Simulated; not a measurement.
# Parallel-momentum dependence of tunnelling and the resistance-area product of a 10 Å film of hypothetical K₄LiI₅ along the (001) normal

## Problem

The resistance-area product of a tunnel barrier depends on how fast electrons decay in it and on how many parallel momenta share the current. If only a small spot of the surface zone conducts, the electrodes must supply states in that spot.

The barrier here is K₄LiI₅ in space group Immm, a hypothetical compound derived from the K₄NaCl₅ structure by putting Li for Na and I for Cl. Its geometry was relaxed, but its stability was not tested, so it serves as a test of the model. Electrons tunnel along the normal of (001) at an energy near mid-gap, where the slowest evanescent state lies at the centre of the surface zone. The two in-plane reciprocal vectors are perpendicular.

| quantity | symbol | value | unit | origin |
| --- | --- | --- | --- | --- |
| energy above the valence edge | $E$ | 1.830 | eV | computed [1] |
| decay constant at zero parallel momentum | $\kappa_0$ | 0.2865 | 1/Å | computed [1] |
| step of the mesh along the first reciprocal vector | $q_1$ | 0.1629 | 1/Å | computed [1] |
| decay constant one step along it | $\kappa_1$ | 0.3244 | 1/Å | computed [1] |
| step along the second reciprocal vector | $q_2$ | 0.1482 | 1/Å | computed [1] |
| decay constant one step along it | $\kappa_2$ | 0.3115 | 1/Å | computed [1] |
| area of the surface cell | $A$ | 34.07 | Å² | computed [1] |
| film thickness | $d$ | 10 | Å | chosen condition |

[1] Computed: unnamed code, PBE DFT, plane waves, PAW files; complex bands by layer matching along the plane's normal.

Constants: $G_0$ = 7.7481×10⁻⁵ S.

(a) How steeply does the decay constant grow with parallel momentum in the two directions?

(b) What share of the surface zone carries the current through the film, and what would it be for a vacuum-like barrier with the same $\kappa_0$?

(c) What resistance-area product follows if every parallel momentum is fed with unit weight?

(d) Does the result survive a sum over the computed decay constants of the whole zone?

## Solution

### Growth of the decay constant

For a parabolic band with its edge at $E_c$, a state inside the gap obeys

$$E=E_c+\frac{\hbar^2k_\parallel^2}{2m_\parallel}-\frac{\hbar^2\kappa^2}{2m_\perp}.$$

At fixed energy this gives $\kappa^2=\kappa_0^2+(m_\perp/m_\parallel)k_\parallel^2$. In vacuum the two masses are equal and the coefficient is 1. Near mid-gap both band edges shape the branch, so the coefficients are better read from the computed branch than from masses. The first approximation is to keep only the quadratic terms:

$$\kappa^2(\mathbf k)=\kappa_0^2+c_1k_1^2+c_2k_2^2 .$$

One mesh step in each direction fixes the dimensionless stiffnesses:

$$c_1=\frac{\kappa_1^2-\kappa_0^2}{q_1^2}=\frac{0.3244^2-0.2865^2}{0.1629^2}=0.873,$$

$$c_2=\frac{\kappa_2^2-\kappa_0^2}{q_2^2}=\frac{0.3115^2-0.2865^2}{0.1482^2}=0.681.$$

Both lie below 1, so the decay grows more slowly with parallel momentum than in vacuum.

### The conducting spot

The Landauer formula, with one evanescent state per parallel momentum and a unit prefactor in its transmission, reads

$$\frac{G}{A}=G_0\int\frac{d^2k}{(2\pi)^2}\,e^{-2\kappa(\mathbf k)d},\qquad G_0=\frac{2e^2}{h}.$$

In this expression $G/A$ is the conductance per film area; below, $A$ alone is the area of the surface cell. The second approximation extends the quadratic branch and the integral to infinity. With $\rho^2=c_1k_1^2+c_2k_2^2$ the area element gains a factor $1/\sqrt{c_1c_2}$, and since $\rho\,d\rho=\kappa\,d\kappa$,

$$\int_0^\infty\rho\,d\rho\,e^{-2d\sqrt{\kappa_0^2+\rho^2}}=\frac{\kappa_0}{2d}\left(1+\frac{1}{2\kappa_0d}\right)e^{-2\kappa_0d}.$$

The conductance is therefore $G/A=G_0\,n_{ch}\,T_0$, with $T_0=e^{-2\kappa_0d}$ and the effective number of channels per area

$$n_{ch}=\frac{\kappa_0\left(1+\dfrac{1}{2\kappa_0d}\right)}{4\pi d\sqrt{c_1c_2}}.$$

The numbers are $4\pi d=125.7$ Å and $\sqrt{c_1c_2}=\sqrt{0.873\times0.681}=0.7710$, with the product 96.89 Å:

$$n_{ch}=\frac{0.2865\left(1+\dfrac{1}{2\times0.2865\times10}\right)}{96.89}=0.003473\ \text{Å}^{-2}.$$

A fully open zone would hold one channel per surface cell. The effective share is thus

$$f=n_{ch}A=0.003473\times34.07=0.118 .$$

This is a weighted share, not an area with a sharp edge. Expanding the exponent for small $k$ gives a Gaussian $e^{-ck^2d/\kappa_0}$, whose radius $\sqrt{\kappa_0/(cd)}$ is about 0.18 Å⁻¹ in the first direction and 0.21 Å⁻¹ in the second. The spot shrinks as the film thickens.

With $c_1=c_2=1$ and the same $\kappa_0$, the share would be

$$f_{vac}=f\sqrt{c_1c_2}=0.118\times0.7710=0.0910 .$$

### Conductance and resistance-area product

The transmission at the zone centre is

$$T_0=e^{-2\times0.2865\times10}=0.00325 .$$

With $1\ \text{Å}^{-2}=10^{20}\ \text{m}^{-2}$,

$$\frac{G}{A}=7.7481\times10^{-5}\times0.003473\times10^{20}\times0.00325=8.75\times10^{10}\ \text{S/m}^2 .$$

The inverse, with $1\ \text{m}^2=10^{12}\ \mu\text{m}^2$, is

$$RA=\frac{10^{12}}{8.75\times10^{10}}=11.4\ \Omega\,\mu\text{m}^2 .$$

### Sum over the computed zone

The quadratic form can be tested by using the slowest computed decay constant at each point of an 8 × 6 mesh.

The slowest values on the 8 × 6 mesh of the surface zone, with the number of points that hold each (computed: unnamed code, PBE DFT, plane waves, PAW files; complex bands by layer matching along the plane's normal):

| κ (1/Å) | points | points × exp[−2(κ − κ₀)d] |
| --- | --- | --- |
| 0.2865 | 1 | 1.000 |
| 0.3115 | 2 | 1.213 |
| 0.3244 | 2 | 0.9372 |
| 0.3400 | 4 | 1.372 |
| 0.3507 | 2 | 0.5539 |
| 0.3664 | 4 | 0.8092 |
| 0.3693 | 1 | 0.1909 |
| 0.3814 | 2 | 0.2997 |
| 0.4084 | 4 | 0.3493 |
| all others | 26 | 1.149 |

The sum of the last column, divided by the 48 mesh points, gives

$$f_{ref}=\frac{1}{48}\sum_{\mathbf k}e^{-2[\kappa(\mathbf k)-\kappa_0]d}=0.164 .$$

The corresponding conductance per area is $G_0(f_{ref}/A)T_0=1.21\times10^{11}$ S/m².

| quantity | this estimate | held against | unit | estimate less reference |
| --- | --- | --- | --- | --- |
| share of the zone that conducts; reference: sum over the computed map | 0.118 | 0.164 (a) | – | −0.0460 (−28 %) |
| conductance per area | 8.75×10¹⁰ | 1.21×10¹¹ (a) | S/m² | −3.35×10¹⁰ (−28 %) |

(a) Full calculation, as in [1].

The two rows are one test, because $T_0$ is common to both sides. The formula also takes its three decay constants from the same map, so only the quadratic continuation and the integral are being tested.

The formula is low because the computed $\kappa^2$ falls below the quadratic form farther out. The table shows this directly. States at $\mathbf k$ and $-\mathbf k$ decay equally, so a value held by a single point must belong to the centre or to one of three points on the zone edge. The value 0.3693 Å⁻¹ is therefore an edge value. The smallest that the formula allows at these points, three steps along the second direction, is about 0.47 Å⁻¹. Its weight would be near 0.03, where the map has 0.1909. The centre and its four neighbours on the axes, which the formula reproduces by construction, supply only about 40 % of the sum; the other 43 points supply about 60 %.

The spacing of the mesh does not explain the miss. Summed over the same 48 points, the quadratic form gives a share of about 0.12, nearly that of the integral, because both steps are smaller than the corresponding radii of the spot. Kinks where one branch replaces another could still shift the reference somewhat. Extending the integral beyond the zone raises the estimate slightly, which is the wrong sign to explain the miss.

### Reach of the result

The result survives the sum over the zone as an estimate of size, but it is low by more than a quarter. At 10 Å about an eighth of the zone carries the current according to the formula, and about a sixth according to the map. The map also lowers the resistance-area product to about 8 Ω µm². In thicker films the outer points lose weight and the quadratic form improves.

The absolute resistance is much less certain than this comparison suggests. The film is thinner than one lattice repeat along the normal, so the bulk decay constant is applied here at a nominal thickness. Real electrodes select states by symmetry and by their Fermi surfaces, which lowers the conductance; the matching prefactor, set to one here, can also exceed one. The result is a scale for the conductance, not a strict bound.

The next calculation should repeat the complex bands with a hybrid functional or a quasiparticle method, at the new mid-gap energy. The semilocal gap is too small, so $\kappa_0$ would rise and the conductance would fall. If $\kappa_0$ rose by a fifth, a conjectured size, with the stiffnesses unchanged, the resistance-area product would grow nearly threefold, far more than the error of the quadratic form.

Wall times in the study that this comes from, which may hold more runs than are used here (PBE, K4LiI5, 10 atoms, k-mesh 6×6×6, cutoff 420 eV), all on 2 threads of AMD EPYC 9R45 (Zen 5), shared host:

| run | wall time |
| --- | --- |
| cell relaxation | 70 s |
| SCF and transmission | 54 s |
